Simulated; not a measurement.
# Is LaInCu in the AlB2 type a stable metal?

The plan: relax LaInCu in the AlB2 type, check its phonons, and, if the lattice is stable, compute its Eliashberg function and ρ(T).

Calculated with an electronic-structure code; DFT PBEsol, scalar-relativistic, plane waves, PAW; PAW set soft_1.

The structure was built from a prototype and need not be the compound's stable phase.

### 1. The starting structure

The structure is hexagonal, space group P-6m2 (No. 187). Conventional cell: a = 4.350 Å, b = 4.350 Å, c = 4.567 Å, α = 90.00°, β = 90.00°, γ = 120.00°. Nearest to La lie 6 In at 3.39 Å and 6 Cu at 3.39 Å. Nearest to In lie 3 Cu at 2.51 Å and 6 La at 3.39 Å. Nearest to Cu lie 3 In at 2.51 Å and 6 La at 3.39 Å. Farther neighbours are not listed.

### 2. Relaxing cell and atoms

Lattice constant and positions set the bands and the force constants, so the cell is relaxed first.

File input.yaml:

```yaml
crystal:
  lattice:
    - [4.34964, 0.0, 0.0]
    - [-2.17482, 3.7669, 0.0]
    - [0.0, 0.0, 4.56712]
  atoms:
    - { symbol: La, position: [0.0, 0.0, 0.0] }
    - { symbol: In, position: [0.33333333, 0.66666667, 0.5] }
    - { symbol: Cu, position: [0.66666667, 0.33333333, 0.5] }
kpoints:
  mp_grid: { grid: [9, 9, 6] }
hamiltonian:
  xc: pbesol
  pseudopotentials: { kind: paw, paw: { folder: soft_1 }, xc_functional: pbe }
scf:
  occupations: { method: gaussian, width: 0.1 }
output:
  forces: true
  stress: true
  eigenvalues: true
relax:
  adjacent_minimum: "off"
  f_tol: 0.005
  max_steps: 80
  cell: { stress_tol: 0.05 }
```

Run with:

```
> dft run input.yaml --threads 4 --pin off --max-ram 12288MiB --backend cpu --events-out ev --progress --plain --runs-dir out
```

Numbers of over 12 decimals in the logs are rounded to 6 here.

Output:

```text
Engine: dft, aarch64-unknown-linux-gnu
Pseudopotentials: kind: paw
Pseudopotential: La, paw, valence charge 11, recommended cutoff 420 eV (normal), soft_1/La.paw
Pseudopotential: In, paw, valence charge 13, recommended cutoff 420 eV (normal), soft_1/In.paw
Pseudopotential: Cu, paw, valence charge 19, recommended cutoff 420 eV (normal), soft_1/Cu.paw
Functional definition: PBEsol
  exchange = pbesol_x
  correlation = pbesol_c
Crystal: 3 atoms, lattice volume = 74.831 Å³
Basis set: ecut = 420 eV, 1461 PW (Γ), exchange–correlation on 60×60×64 points (8 copies of the dense FFT grid, shifted against one another)
Bands: 26, of which v1, the nominal top of the filled ones, is band 22 counted from 1 (21 counted from 0)
Symmetry: 12 space group operations
Space group: P-6m2 (ITA 187), of the structure as read, at distance tolerance 4.2e-5 Å
k-points: 48 of 486 (time reversal used)
Non-local potential: La, projectors of the file, l = 0: 3, l = 1: 2, l = 2: 2, l = 3: 3
Non-local potential: In, projectors of the file, l = 0: 2, l = 1: 2, l = 2: 2, l = 3: 1
Non-local potential: Cu, projectors of the file, l = 0: 3, l = 1: 2, l = 2: 3, l = 3: 1
PAW form: soft (Blöchl's): semilocal exchange-correlation on the pseudo side does not see the compensation charge
PAW frozen core: La, regenerated for the run's functional, and the local potential with it (the file was generated under x = pbe(κ = 0.804, μ = 0.219515), c = pbe(β = 0.066725))
PAW frozen core: In, regenerated for the run's functional, and the local potential with it (the file was generated under x = pbe(κ = 0.804, μ = 0.219515), c = pbe(β = 0.066725))
PAW frozen core: Cu, regenerated for the run's functional, and the local potential with it (the file was generated under x = pbe(κ = 0.804, μ = 0.219515), c = pbe(β = 0.066725))
PAW one-centre angular grid: La, 590 points (default); XC on 64 Gauss nodes
PAW one-centre angular grid: In, 590 points (default); XC on 64 Gauss nodes
PAW one-centre angular grid: Cu, 590 points (default); XC on 64 Gauss nodes
Initial density: superposition of atomic densities (chi_scale 0.1, normalization cell, long waves kept (reshape's long-wave potential 0.00 eV rms))
Initial wavefunctions: pseudopotential atomic-orbital guess
Functional: x = pbesol(κ = 0.804, μ = 0.123457), c = pbesol(β = 0.046)
SCF iter   1: F=—  HF=-18294.313279 eV  |F-HF|=—  |Δ(HF+E_count)|=         —  Δρ=1.16e0  dr2=1.05e3  ethr=3.10e-3  ⟨swp⟩=5.1  Hψ=9472  notcnv=0
automatic band count: the SCF goes on with 30 bands, as 26 were too few: the levels above may hold too much charge
preconditioner: auto → Kerker (q_TF=auto, 2.488 Å⁻¹)  [metal: Δε(μ)=0.003 eV  Ē_g=8.954 eV  σ=0.100 eV  W_gap=0.02  n_scr=20 (ndim 8)  ℏωp=24.7 eV  f_vac=0.000  D(μ)=27.36/eV (n_scr^D=670)]
SCF iter   2: F=—  HF=-18278.184784 eV  |F-HF|=—  |Δ(HF+E_count)|=    1.61e1  Δρ=1.61e-1  dr2=1.75e1  ethr=3.10e-3  ⟨swp⟩=4.0  Hψ=4623  notcnv=0  defer=38
SCF iter   3: F=—  HF=-18277.318867 eV  |F-HF|=—  |Δ(HF+E_count)|=   8.66e-1  Δρ=1.48e-1  dr2=1.95e1  ethr=3.10e-3  ⟨swp⟩=3.7  Hψ=4007  notcnv=0
SCF iter   4: F=—  HF=-18277.052559 eV  |F-HF|=—  |Δ(HF+E_count)|=   2.66e-1  Δρ=9.55e-2  dr2=8.85e0  ethr=3.10e-3  ⟨swp⟩=2.0  Hψ=2078  notcnv=0
SCF iter   5: F=—  HF=-18276.710955 eV  |F-HF|=—  |Δ(HF+E_count)|=   3.42e-1  Δρ=3.98e-2  dr2=1.69e0  ethr=3.10e-3  ⟨swp⟩=2.2  Hψ=2224  notcnv=0
SCF iter   6: F=—  HF=-18276.543723 eV  |F-HF|=—  |Δ(HF+E_count)|=   1.67e-1  Δρ=2.68e-2  dr2=6.93e-1  ethr=3.10e-3  ⟨swp⟩=2.0  Hψ=2151  notcnv=0  defer=35
SCF iter   7: F=—  HF=-18276.537514 eV  |F-HF|=—  |Δ(HF+E_count)|=   6.21e-3  Δρ=2.80e-2  dr2=6.07e-1  ethr=1.61e-3  ⟨swp⟩=2.6  Hψ=2156  notcnv=0  defer=35
SCF iter   8: F=—  HF=-18276.542030 eV  |F-HF|=—  |Δ(HF+E_count)|=   4.52e-3  Δρ=2.62e-2  dr2=5.89e-1  ethr=1.41e-3  ⟨swp⟩=2.0  Hψ=2126  notcnv=0  defer=45
SCF iter   9: F=—  HF=-18276.514325 eV  |F-HF|=—  |Δ(HF+E_count)|=   2.77e-2  Δρ=2.12e-2  dr2=3.94e-1  ethr=1.37e-3  ⟨swp⟩=2.0  Hψ=1718  notcnv=0  defer=45
SCF iter  10: F=—  HF=-18276.451121 eV  |F-HF|=—  |Δ(HF+E_count)|=   6.32e-2  Δρ=4.97e-3  dr2=2.27e-2  ethr=9.16e-4  ⟨swp⟩=3.1  Hψ=2187  notcnv=0  defer=45
SCF iter  11: F=—  HF=-18276.445334 eV  |F-HF|=—  |Δ(HF+E_count)|=   5.79e-3  Δρ=1.31e-3  dr2=1.22e-3  ethr=5.27e-5  ⟨swp⟩=2.1  Hψ=2969  notcnv=0  defer=60
SCF iter  12: F=—  HF=-18276.445089 eV  |F-HF|=—  |Δ(HF+E_count)|=   2.45e-4  Δρ=4.43e-4  dr2=1.66e-4  ethr=2.83e-6  ⟨swp⟩=2.0  Hψ=2567  notcnv=0  defer=60
SCF iter  13: F=—  HF=-18276.445055 eV  |F-HF|=—  |Δ(HF+E_count)|=   3.47e-5  Δρ=1.70e-4  dr2=2.49e-5  ethr=3.85e-7  ⟨swp⟩=2.0  Hψ=2352  notcnv=0  defer=60
SCF iter  14: F=—  HF=-18276.445055 eV  |F-HF|=—  |Δ(HF+E_count)|=   1.98e-7  Δρ=4.68e-5  dr2=3.03e-6  ethr=5.78e-8  ⟨swp⟩=2.1  Hψ=1838  notcnv=0  defer=60
SCF iter  15: F=—  HF=-18276.445054 eV  |F-HF|=—  |Δ(HF+E_count)|=   4.99e-7  Δρ=1.77e-5  dr2=2.17e-7  ethr=7.05e-9  ⟨swp⟩=2.0  Hψ=2010  notcnv=0  defer=60
SCF iter  16: F=-18276.445054 eV  HF=-18276.445054 eV  |F-HF|=5.17e-9  |Δ(HF+E_count)|=   4.40e-8  Δρ=3.80e-6  dr2=1.01e-8  ethr=2.33e-10  ⟨swp⟩=8.8  Hψ=6626  notcnv=0
SCF 1 converged in 16 iterations: F = -18276.445054 eV  dr2 = 1.01e-8
  greatest PAW one-centre occupation: 1.000 electrons in one spin orbital (limit 2), on the Cu atom at site 2 (counted from 0), in its partial waves of l = 0
relax step   1: F+E_penalty+E_count = -18276.44505424 eV  Δ(F+E_penalty+E_count) = +0.000e0 eV  max|allowed force component| = 2.776e-16 eV/Å  Δτ_max = 0.0000 Å  P = +0.348 GPa  Ω = 74.831 Å³  (16 SCF iters, dr2 threshold 1.00e-7 eV, accepted)
Crystal: 3 atoms, lattice volume = 73.745 Å³
Basis set: ecut = 420 eV, 1497 PW (Γ), exchange–correlation on 60×60×64 points (8 copies of the dense FFT grid, shifted against one another)
Bands: 30, of which v1, the nominal top of the filled ones, is band 22 counted from 1 (21 counted from 0)
Initial density: handed on by an earlier stage of this run
Initial wavefunctions: those handed on with the density
iter 1 solved again at ethr=6.08e-5 eV; its pass at ethr=3.10e-3 eV (dr2=2.62e-2 eV) is discarded
SCF iter   1: F=—  HF=-18276.536560 eV  |F-HF|=—  |Δ(HF+E_count)|=         —  Δρ=6.17e-3  dr2=2.58e-2  ethr=6.08e-5  ⟨swp⟩=2.0  Hψ=8476  notcnv=0
preconditioner: auto → Kerker (q_TF=auto, 2.494 Å⁻¹)  [metal: Δε(μ)=0.030 eV  Ē_g=10.273 eV  σ=0.100 eV  W_gap=0.17  n_scr=20 (ndim 8)  ℏωp=24.8 eV  f_vac=0.000  D(μ)=3.94/eV (n_scr^D=28)]
SCF iter   2: F=—  HF=-18276.533052 eV  |F-HF|=—  |Δ(HF+E_count)|=   3.51e-3  Δρ=2.35e-3  dr2=5.33e-3  ethr=6.01e-5  ⟨swp⟩=2.0  Hψ=1682  notcnv=0
[...]
the search or the solves at the SCF's close seem to have found levels that the self-consistency loop had missed (the run counts 1). By its estimate they hold under 1e-12 electrons; where the run keeps them, the occupations were computed again with them
SCF 3 converged in 8 iterations: F = -18276.637231 eV  dr2 = 2.79e-8
relax step   3: F+E_penalty+E_count = -18276.63723120 eV  Δ(F+E_penalty+E_count) = -1.057e-1 eV  max|allowed force component| = 7.401e-17 eV/Å  Δτ_max = 0.0000 Å  P = -1.193 GPa  Ω = 74.356 Å³  energy of the carried Pulay correction = -2.714e-5 eV  (8 SCF iters, dr2 threshold 3.00e-7 eV, accepted)
[...]
relax step   4: F+E_penalty+E_count = -18276.69994768 eV  Δ(F+E_penalty+E_count) = -6.272e-2 eV  max|allowed force component| = 1.789e-16 eV/Å  Δτ_max = 0.0000 Å  P = +1.003 GPa  Ω = 71.050 Å³  energy of the carried Pulay correction = +4.708e-4 eV  (7 SCF iters, dr2 threshold 3.00e-7 eV, accepted)
[...]
relax step   5: F+E_penalty+E_count = -18276.73507648 eV  Δ(F+E_penalty+E_count) = -3.513e-2 eV  max|allowed force component| = 4.318e-17 eV/Å  Δτ_max = 0.0000 Å  P = -0.351 GPa  Ω = 70.929 Å³  energy of the carried Pulay correction = +4.372e-4 eV  (7 SCF iters, dr2 threshold 3.00e-7 eV, accepted)
[...]
relax step   6: F+E_penalty+E_count = -18276.73561678 eV  Δ(F+E_penalty+E_count) = -5.403e-4 eV  max|allowed force component| = 2.621e-16 eV/Å  Δτ_max = 0.0000 Å  P = +0.049 GPa  Ω = 70.595 Å³  energy of the carried Pulay correction = +4.957e-4 eV  (6 SCF iters, dr2 threshold 3.00e-7 eV, accepted)
[...]
relax step   7: F+E_penalty+E_count = -18276.73561606 eV  Δ(F+E_penalty+E_count) = +7.108e-7 eV  max|allowed force component| = 1.326e-16 eV/Å  Δτ_max = 0.0000 Å  P = -0.002 GPa  Ω = 70.646 Å³  energy of the carried Pulay correction = +4.872e-4 eV  (6 SCF iters, dr2 threshold 8.45e-9 eV, accepted)
[...]
relax step   8: F+E_penalty+E_count = -18276.73679023 eV  Δ(F+E_penalty+E_count) = -1.174e-3 eV  max|allowed force component| = 1.295e-16 eV/Å  Δτ_max = 0.0000 Å  P = +0.031 GPa  Ω = 70.646 Å³  stress off target by 5.54e-2 GPa  SCF on the basis re-selected at this cell (its energy is not comparable with the rows above)  (8 SCF iters)
[...]
relax step   9: F+E_penalty+E_count = -18276.73680695 eV  Δ(F+E_penalty+E_count) = -1.672e-5 eV  max|allowed force component| = 1.696e-16 eV/Å  Δτ_max = 0.0000 Å  P = +0.002 GPa  Ω = 70.646 Å³  energy of the carried Pulay correction = -1.648e-6 eV  (6 SCF iters, dr2 threshold 7.68e-9 eV, accepted)
iter 1 solved again at ethr=1.39e-8 eV; its pass at ethr=3.10e-3 eV (dr2=5.96e-6 eV) is discarded
SCF iter   1: F=—  HF=-18276.736798 eV  |F-HF|=—  |Δ(HF+E_count)|=         —  Δρ=1.28e-6  dr2=3.23e-10  ethr=1.39e-8  ⟨swp⟩=4.0  Hψ=10452  notcnv=0
preconditioner: auto → Kerker (q_TF=auto, 2.512 Å⁻¹)  [metal: Δε(μ)=0.042 eV  Ē_g=10.478 eV  σ=0.100 eV  W_gap=0.23  n_scr=20 (ndim 8)  ℏωp=25.4 eV  f_vac=0.000  D(μ)=2.38/eV (n_scr^D=20)]
SCF iter   2: F=—  HF=-18276.736806 eV  |F-HF|=—  |Δ(HF+E_count)|=   7.75e-6  Δρ=6.99e-7  dr2=1.06e-10  ethr=1.00e-12  ⟨swp⟩=3.0  Hψ=3233  notcnv=0
iter 3 did not close the SCF: its close was put off for the readings that it lacked (scf_convergence_deferred on its scf_iter line)
SCF iter   3: F=-18276.736806 eV  HF=-18276.736806 eV  |F-HF|=1.82e-11  |Δ(HF+E_count)|=  6.18e-11  Δρ=2.31e-7  dr2=2.36e-11  ethr=1.00e-12  ⟨swp⟩=1.0  Hψ=1440  notcnv=0
iter 4 did not close the SCF: its close was put off for the readings that it lacked (scf_convergence_deferred on its scf_iter line)
SCF iter   4: F=-18276.736806 eV  HF=-18276.736806 eV  |F-HF|=3.64e-12  |Δ(HF+E_count)|=    0.00e0  Δρ=8.24e-8  dr2=4.28e-12  ethr=1.00e-12  ⟨swp⟩=1.0  Hψ=1440  notcnv=0
iter 5 did not close the SCF: its close was put off for the readings that it lacked (scf_convergence_deferred on its scf_iter line)
SCF iter   5: F=-18276.736806 eV  HF=-18276.736806 eV  |F-HF|=0.00e0  |Δ(HF+E_count)|=    0.00e0  Δρ=5.40e-8  dr2=1.72e-12  ethr=1.00e-12  ⟨swp⟩=1.0  Hψ=1440  notcnv=0
iter 6 did not close the SCF: its close was put off for the readings that it lacked (scf_convergence_deferred on its scf_iter line)
SCF iter   6: F=-18276.736806 eV  HF=-18276.736806 eV  |F-HF|=1.09e-11  |Δ(HF+E_count)|=  7.28e-12  Δρ=1.75e-8  dr2=1.71e-13  ethr=1.00e-12  ⟨swp⟩=1.0  Hψ=1440  notcnv=0
SCF iter   7: F=-18276.736806 eV  HF=-18276.736806 eV  |F-HF|=3.64e-12  |Δ(HF+E_count)|=  7.28e-12  Δρ=9.47e-9  dr2=3.29e-14  ethr=1.00e-12  ⟨swp⟩=3.1  Hψ=5034  notcnv=0
SCF 10 converged in 7 iterations: F = -18276.736806 eV  dr2 = 3.29e-14
relax step  10: F+E_penalty+E_count = -18276.73680596 eV  Δ(F+E_penalty+E_count) = +9.908e-7 eV  max|allowed force component| = 1.604e-16 eV/Å  Δτ_max = 0.0000 Å  P = +0.002 GPa  Ω = 70.646 Å³  stress off target by 3.74e-3 GPa  SCF on the basis re-selected at this cell (its energy is not comparable with the rows above)  (7 SCF iters)
basis re-selected at this cell: Δ(F+E_penalty+E_count) = +9.908e-7 eV, ΔP = +0.000 GPa vs the last step (what re-selecting the basis moved, of the pressure what is left beyond the Pulay correction that the steps carried, after the strain that the cell walked since its last selection, with what the two solves' SCF thresholds leave and, on support functions, any second-order correction that the steps lacked; it is no m [...]
SCF converged after 7 iterations
Free energy (F): -18276.736806 eV
Harris-Foulkes:  -18276.736806 eV  (|F-HF|=3.64e-12)
Internal energy: -18276.724917 eV  (E = F + TS)
E sigma→0 (E₀):  -18276.730861 eV
Entropy (-TS):   -0.011889 eV (-3.963 meV/atom)
Fermi energy:    12.084289 eV
--- Per-component energies (eV) ---
  E_band       = -474.133115
  E_kinetic    = 668.727281
  E_local      = -7233.082403  (includes V_loc(G=0)·N_el)
  E_nonlocal   = 1308.930433
  E_hartree    = 3099.788809
  E_xc         = -353.216227
  E_vxc        = -324.551852  (∫ρ·V_xc dr)
  E_paw        = -11246.178016  (= ΣΔE_a)
  E_vpaw       = -1093.735289  (= ΣTr[D̂ρ^β])
  E_aug_tail   = 0.001081  (compensation charges beyond the density's cutoff)
  E_ewald      = -4522.307017
  E_core_change = 0.611142  (= ΣΔE_core)
  E_smearing   = -0.011889  (= −TS)
  E_closure    = 0.000000  (closes the sum)
  Σ components = -18276.736806   (vs F -18276.736806, Δ=0.00e0)
--- Forces (eV/Å), atoms counted from 1 ---
  atom   1  La    -0.00000000     0.00000000    -0.00000000
  atom   2  In     0.00000000    -0.00000000     0.00000000
  atom   3  Cu    -0.00000000     0.00000000    -0.00000000
  max |Σ_I F_I| component: 7.40e-17 eV/Å
--- Stress (GPa, compression-positive) ---
        0.003738       0.000000       0.000000
        0.000000       0.003738       0.000000
        0.000000       0.000000      -0.002403
  P = ⅓ Tr σ = 0.0017 GPa (0.017 kbar)
--- Band table (eV; the first three rows and the last of 48) ---
  k-point 0: bands = [... 18 lower, 9.3754, 11.2886, 11.2886, 11.9943, 13.0073, 13.9220, 13.9352, 13.9352, ... 4 higher]
  k-point 1: bands = [... 18 lower, 9.3460, 11.6129, 11.6129, 12.1613, 13.1195, 13.5254, 13.7754, 13.7754, ... 4 higher]
  k-point 2: bands = [... 18 lower, 9.2507, 10.6791, 12.4481, 12.4481, 13.1889, 13.1889, 13.4542, 13.8716, ... 4 higher]
  k-point 47: bands = [... 18 lower, 9.3895, 9.7896, 11.0801, 12.1243, 12.4170, 13.9783, 14.0328, 14.0712, ... 4 higher]
--- Relaxed structure (8 steps of the walk, 8 accepted, 2 SCFs on fresh bases) ---
  F+E_penalty+E_count = -18276.73680596 eV   max|allowed force component| = 1.604e-16 eV/Å   (the final SCF, on the basis selected at the relaxed cell)
  cell:  # Å, volume = 70.6463 Å³
    - [4.695022, 0, 0.0]
    - [-2.347511, 4.066009, 0.0]
    - [0.0, 0.0, 3.700694]
  atoms:
    - { symbol: La, position: [0, 0, 0.0] }
    - { symbol: In, position: [0.333333, 0.666667, 0.500000] }
    - { symbol: Cu, position: [0.666667, 0.333333, 0.500000] }
```

The job ended after 39 s (4 threads of Arm Neoverse V1, shared host; peak memory 0.46 GiB).

Relaxation path:

```tsv
step	energy less that of the first step (eV)	largest force component (eV/Å)	pressure (GPa)	volume (Å³)
1	0.0000	0.0000	0.35	74.83
2	-0.0864	0.0000	0.66	73.75
3	-0.1922	0.0000	-1.19	74.36
4	-0.2549	0.0000	1.00	71.05
5	-0.2900	0.0000	-0.35	70.93
6	-0.2906	0.0000	0.05	70.60
7	-0.2906	0.0000	0.00	70.65
8*	-0.2917	0.0000	0.03	70.65
9	-0.2918	0.0000	0.00	70.65
10*	-0.2918	0.0000	0.00	70.65
```

Relaxation steps marked * repeat the geometry before them on a plane-wave basis chosen anew for their cell, so energy and pressure can jump there.

The run keeps the 12 symmetry operations that it works with, so distortions that break them were not tested.

```tsv
cell as run	before	after	change
a (Å)	4.350	4.695	+7.9 %
b (Å)	4.350	4.695	+7.9 %
c (Å)	4.567	3.701	-19.0 %
volume (Å³/atom)	24.94	23.55	-5.6 %
```

The relaxed structure:

```xyz
3
Lattice="4.6950 0.0000 0.0000 -2.3475 4.0660 0.0000 0.0000 0.0000 3.7007" Properties=species:S:1:pos:R:3 pbc="T T T"
La    0.0000    0.0000    0.0000
In    0.0000    2.7107    1.8503
Cu    2.3475    1.3553    1.8503
```

Numbers from this step:

| Quantity | Value |
| --- | --- |
| pressure | 0.001691 GPa |
| volume per atom | 23.55 Å³/atom |
| metallic on mesh | yes |
| gap on the k-mesh | 0 eV |

The largest force is now zero by symmetry and the largest stress component 0.0037 GPa.

### 3. Relaxing tightly for phonons

No force is left; the cell is relaxed once more with another smearing and tight thresholds.

input.yaml, the sections that differ from step 2:

```yaml
crystal:
  lattice:
    - [4.6950224115, 0.0, 0.0]
    - [-2.3475112057, 4.0660086797, 0.0]
    - [0.0, 0.0, 3.7006939111]
  atoms:
    - { symbol: La, position: [0.0, 0.0, 0.0] }
    - { symbol: In, position: [0.3333333333, 0.6666666667, 0.5] }
    - { symbol: Cu, position: [0.6666666667, 0.3333333333, 0.5] }
kpoints:
  mp_grid: { grid: [6, 6, 8] }
scf:
  occupations: { method: methfessel_paxton, width: 0.2 }
relax:
  adjacent_minimum: "off"
  f_tol: 0.001
  max_steps: 60
  cell: { stress_tol: 0.01 }
# hamiltonian, output: as in step 2
```

Output:

```text
[the first part of the log is left out]
  E_paw        = -11246.124107  (= ΣΔE_a)
  E_vpaw       = -1093.582190  (= ΣTr[D̂ρ^β])
  E_aug_tail   = 0.001113  (compensation charges beyond the density's cutoff)
  E_ewald      = -4535.082014
  E_core_change = 0.611142  (= ΣΔE_core)
  E_smearing   = 0.004155  (= −TS)
  E_closure    = 0.000000  (closes the sum)
  Σ components = -18276.709538   (vs F -18276.709538, Δ=0.00e0)
[...]
--- Stress (GPa, compression-positive) ---
        0.000381       0.000000       0.000000
        0.000000       0.000381       0.000000
        0.000000       0.000000       0.001937
  P = ⅓ Tr σ = 0.0009 GPa (0.009 kbar)
--- Band table (eV; the first three rows and the last of 35) ---
[...]
--- Relaxed structure (5 steps of the walk, 5 accepted, 1 SCFs on fresh bases) ---
[...]
cell:  # Å, volume = 70.3011 Å³
    - [4.709622, -2.8957248770459552e-11, 0.0]
    - [-2.354811, 4.078652, 0.0]
    - [0.0, 0.0, 3.659815]
  atoms:
    - { symbol: La, position: [0, 0, 0.0] }
    - { symbol: In, position: [0.333333, 0.666667, 0.500000] }
    - { symbol: Cu, position: [0.666667, 0.333333, 0.500000] }
```

Run time: 15 s. Hardware: 4 threads; peak memory 0.43 GiB; 58 s of CPU time.

The steps of the relaxation:

```tsv
step	energy less that of the first step (eV)	largest force component (eV/Å)	pressure (GPa)	volume (Å³)
1	0.0000	0.0000	-0.07	70.65
2	-0.0008	0.0000	0.03	70.40
3	-0.0010	0.0000	-0.12	70.39
4	-0.0011	0.0000	0.03	70.27
5	-0.0011	0.0000	0.00	70.30
6	-0.0010	0.0000	0.00	70.30
```

The log counts 1 steps on a newly chosen plane-wave basis, not all of them marked here; energy and pressure can jump at such steps.

```tsv
conventional cell, symmetrised	before	after	change
a (Å)	4.695	4.710	+0.3 %
b (Å)	4.695	4.710	+0.3 %
c (Å)	3.701	3.660	-1.1 %
volume (Å³/atom)	23.55	23.43	-0.5 %
```

The relaxed structure:

```xyz
3
Lattice="4.7096 0.0000 0.0000 -2.3548 4.0787 0.0000 0.0000 0.0000 3.6598" Properties=species:S:1:pos:R:3 pbc="T T T"
La    0.0000    0.0000    0.0000
In    0.0000    2.7191    1.8299
Cu    2.3548    1.3596    1.8299
```

Numbers from this step:

```yaml
pressure: 8.99e-4 GPa
volume_per_atom: 23.43 Å³/atom
```

The largest force is now zero by symmetry and the largest stress component 0.0019 GPa, small enough for phonons.

(Continued in part 2 of 2.)

[Logs are printed without paths, hosts, clocks, repeated set-up lines and the standing remarks that a program may print on its own settings, such as how far it seeks lower states.]

[Hosts, paths, dates, database ids (printed as entryN), source tags and the programs' standing remarks are cut or masked in the printed files.]
